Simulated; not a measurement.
# TiS2 monolayer (1T): modes against biaxial strain in the plane of the sheet, part 3 of 3

Wanted: the shifts of the zone-centre modes of TiS2 monolayer (1T) with strain.

DFT LDA, scalar-relativistic, plane waves, PAW; PAW set soft_1.

So far, highest optical mode at the zone centre (no LO-TO term) (cm⁻¹): step 4 (zone-centre response at rest) 389; step 6 (occupations fixed, strain 5 %) 344.

## 7. A member of the series: biaxial strain of -3 % in the plane of the sheet

The cell takes a biaxial strain of -3 % in the plane of the sheet. The cell is held, and the atoms relax in it.

The input, input.yaml:

```yaml
crystal:
  lattice:
    - [3.2204966814, 0.0, 0.0]
    - [-1.6102483407, 2.7890319389, 0.0]
    - [0.0, 0.0, 29.504]
  atoms:
    - { symbol: Ti, position: [0.0, 0.0, 0.3389370933] }
    - { symbol: S, position: [0.3333333333, 0.6666666667, 0.3879406322] }
    - { symbol: S, position: [0.6666666667, 0.3333333333, 0.2899335544] }
  periodic: [true, true, false]
kpoints:
  mp_grid: { grid: [15, 15, 1] }
hamiltonian:
  xc: lda
  pseudopotentials: { kind: paw, paw: { folder: soft_1 }, xc_functional: pbe }
scf:
  occupations: { method: methfessel_paxton, width: 0.2 }
output:
  forces: true
  stress: true
  eigenvalues: true
relax:
  adjacent_minimum: "off"
  f_tol: 0.001
  max_steps: 60
```

Started as:

```sh
$ dft run input.yaml --threads 4 --pin off --max-ram 16384MiB --backend cpu --events-out ev --progress --plain --runs-dir out
```

Numbers of over 12 decimals in the logs are rounded to 6 here.

Output:

```text
[...]
Crystal: 3 atoms, lattice volume = 265.007 Å³
Basis set: ecut = 420 eV, 5259 PW (Γ)
Bands: 16, of which v1, the nominal top of the filled ones, is band 12 counted from 1 (11 counted from 0)
Symmetry: 12 space group operations
[...]
k-points: 27 of 225
[...]
--- Relaxed structure (4 steps of the walk, 4 accepted, 0 SCFs on fresh bases) ---
  F+E_penalty+E_count = -4193.25942539 eV   max|allowed force component| = 2.370e-5 eV/Å
  cell:  # Å, volume = 265.0069 Å³
    - [3.220497, 0.0, 0.0]
    - [-1.610248, 2.789032, 0.0]
    - [0.0, 0.0, 29.504]
  atoms:
    - { symbol: Ti, position: [0, 0, 0.3389370933] }
    - { symbol: S, position: [0.333333, 0.666667, 0.388460] }
    - { symbol: S, position: [0.666667, 0.333333, 0.289415] }
[key lines of the parts left out:]
SCF converged after 4 iterations
Free energy (F): -4193.259425 eV
Fermi energy:    -5.885532 eV
P = ½ c Tr σ = 3.0955 N/m
```

Run time: 8.2 s. Hardware: 4 threads of Arm Neoverse V1, shared host; peak memory 0.54 GiB; 31 s of CPU time.

Step by step:

```tsv
step	energy less that of the first step (eV)	largest force component (eV/Å)
1	0.0000	0.2155
2	-0.0033	0.0028
3	-0.0033	0.0029
4	-0.0033	0.0000
```

Forces are held to the 12 operations that the run works with; a distortion that breaks them can't arise in this run.

The atoms that moved most (Å):

```tsv
atom	dx	dy	dz	length
S3	0.000	0.000	-0.015	0.015
S2	0.000	0.000	0.015	0.015
```

Final coordinates:

```xyz
3
Lattice="3.2205 0.0000 0.0000 -1.6102 2.7890 0.0000 0.0000 0.0000 29.5040" Properties=species:S:1:pos:R:3
Ti    0.0000    0.0000   10.0000
S     0.0000    1.8594   11.4611
S     1.6102    0.9297    8.5389
```

Numbers from this step:

- gap on the k-mesh: 0 eV
- area per atom: 2.994 Å²

The largest force component left is 0.024 meV/Å.

## 8. Modes of this member: biaxial strain of -3 % in the plane of the sheet

The zone-centre modes follow for biaxial strain of -3 % in the plane of the sheet.

input.yaml, the sections that differ from step 7:

```yaml
crystal:
  lattice:
    - [3.2204966814, 0.0, 0.0]
    - [-1.6102483407, 2.7890319389, 0.0]
    - [0.0, 0.0, 29.504]
  atoms:
    - { symbol: Ti, position: [0.0, 0.0, 0.3389370933] }
    - { symbol: S, position: [0.3333333333, 0.6666666667, 0.3884595257] }
    - { symbol: S, position: [0.6666666667, 0.3333333333, 0.2894146609] }
  periodic: [true, true, false]
output:
  eigenvalues: true
phonons:
  method: dfpt
# kpoints, hamiltonian, scf: as in step 7
# relax: removed
```

Output:

```text
[...]
Crystal: 3 atoms, lattice volume = 265.007 Å³
Basis set: ecut = 420 eV, 5259 PW (Γ), exchange–correlation on 48×48×400 points (8 copies of the dense FFT grid, shifted against one another)
Bands: 16, of which v1, the nominal top of the filled ones, is band 12 counted from 1 (11 counted from 0)
Symmetry: 12 space group operations
[...]
k-point 2: bands = [... 8 lower, -8.2381, -7.1420, -6.9523, -6.2193, -5.1331, -4.3066, -4.3051, -2.3995]
  k-point 63: bands = [... 8 lower, -8.9639, -8.7820, -8.5434, -7.6689, -4.7124, -4.1916, -3.4518, -2.7455]
[...]
ASR residual: 3.572e-5 → 0.000e0 eV/Å²; symmetrization residual: 1.684e-5 eV/Å²
[...]
ASR residual per site (eV/Å²): 1.75e-5 2.28e-5 3.57e-5
  Γ frequencies (cm⁻¹): 0.00 0.00 0.00 178.66 178.66 244.02 244.02 343.83 410.87
[...]
[key lines of the parts left out:]
SCF converged after 11 iterations
Free energy (F): -4193.259394 eV
Fermi energy:    -5.885552 eV
```

The job ended after 65 s (4 threads; peak memory 1.2 GiB).

Numbers from this step:

| Item | Value |
| --- | --- |
| sum-rule residual before enforcement | 3.57e-5 eV/Å² |
| highest optical mode at the zone centre (no LO-TO term) | 410.9 cm⁻¹ |
| lowest optical zone-centre mode | 178.7 cm⁻¹ |

Patterns of degenerate modes are one choice out of their space. Modes at Γ, with each element's share of the kinetic energy:

```tsv
mode	frequency (cm⁻¹)	symmetry	Ti %	S %
1	0.0	acoustic	43	57
2	0.0	acoustic	43	57
3	0.0	acoustic	43	57
4	178.7	Eu	57	43
5	178.7	Eu	57	43
6	244.0	Eg	0	100
7	244.0	Eg	0	100
8	343.8	A1g	0	100
9	410.9	A2u	57	43
```

Displacements in mode 4 (178.7 cm⁻¹), the largest set to 1:
```
Ti1  0.00  1.00  0.00
S2   0.00 -0.75  0.00
S3   0.00 -0.75  0.00
```

Displacements in mode 8 (343.8 cm⁻¹), the largest set to 1:
```
Ti1  0.00  0.00  0.00
S2   0.00  0.00  1.00
S3   0.00  0.00 -1.00
```

The lowest optical mode is real, 179 cm⁻¹, and the highest lies at 410.9 cm⁻¹.

For the highest optical mode at the zone centre (no LO-TO term), step 4 gave 389 cm⁻¹; this run, with strain -3 %, gives 411 cm⁻¹ (+6 %).

## 9. The series together

The members are set side by side, also those not shown above.

Energies are extrapolated to zero smearing, and E0 is that at rest; the cell is clamped and the atoms are relaxed. State of the crystal along the series:

```tsv
strain (%)	E - E0 (meV/atom)	gap on mesh (eV)
-3	17.64	0
-2	7.879	0
-1	2.048	0
0	0	0
1	1.844	0
2	7.57	0
3	16.77	0.1021
4	29.19	0.2071
5	44.74	0.3077
```

Optical modes are counted from below at rest and tracked from member to member by their patterns, and modes that stay within 0.3 cm⁻¹ of each other stand once; labels, where given, are those at rest; the cell is clamped and the atoms are relaxed. Optical modes along the series:

```tsv
strain (%)	optical mode 1 Eu (cm⁻¹)	optical mode 2 Eg (cm⁻¹)	optical mode 3 A1g (cm⁻¹)	optical mode 4 A2u (cm⁻¹)
-3	178.7	244	343.8	410.9
-2	168.9	244.9	338.7	404.2
-1	172.1	245.8	334.9	397.1
0	179	246.4	333.2	389.2
1	178.7	246.3	331.7	380.6
2	161.5	245.7	326.9	371.8
3	135	245.3	321.8	362.9
4	112.9	244.8	317.7	353.8
5	100.5	245.5	313	343.9
```

Value and slope at zero strain of a cubic (a lower polynomial where under five rows exist) through the rows within 2 % of rest. Slopes at rest:

```tsv
mode	frequency (cm⁻¹)	shift per percent of strain (cm⁻¹)
optical mode 1 Eu	178.9	5.01
optical mode 2 Eg	246.3	0.28
optical mode 3 A1g	333.3	-1.22
optical mode 4 A2u	389.2	-8.26
```

## 10. Summary of results

```json
{
 "members": "9",
 "highest optical mode at the zone centre (no LO-TO term), at rest": "389.2 cm⁻¹",
 "optical mode 1 Eu, shift per percent": "5.01 cm⁻¹",
 "optical mode 2 Eg, shift per percent": "0.28 cm⁻¹",
 "optical mode 3 A1g, shift per percent": "-1.22 cm⁻¹",
 "optical mode 4 A2u, shift per percent": "-8.26 cm⁻¹"
}
```

What this shows: Within 2 % of rest optical mode 1 Eu, optical mode 2 Eg and optical mode 3 A1g bend away from a straight line, so a single slope holds only near rest. The fastest shift in the table of slopes is -8.3 cm⁻¹ for each percent (optical mode 4 A2u). The gap on the mesh falls to 0.00 eV within the series. These are harmonic frequencies at zero temperature: anharmonic shifts, linewidths and thermal expansion are left out. With no gap, or one that is small against the smearing, the frequencies hang on the k mesh and the smearing, most of all near Kohn anomalies. A semilocal functional can close a gap that the real compound would have, so the metallic treatment may be an artefact of the level. The starting cell was built on a prototype and not taken from a measurement. The PAW files were made for PBE; the program adapts parts of them to the functional of the run, but their partial waves stay those of PBE, an approximation that was not tested in this session. Only the zone centre was solved, so an instability at another wavevector cannot show here.

[Logs are printed without paths, hosts, clocks, repeated set-up lines and the standing remarks that a program may print on its own settings, such as how far it seeks lower states.]

[Hosts, paths, dates, database ids (printed as entryN), source tags and the programs' standing remarks are cut or masked in the printed files.]
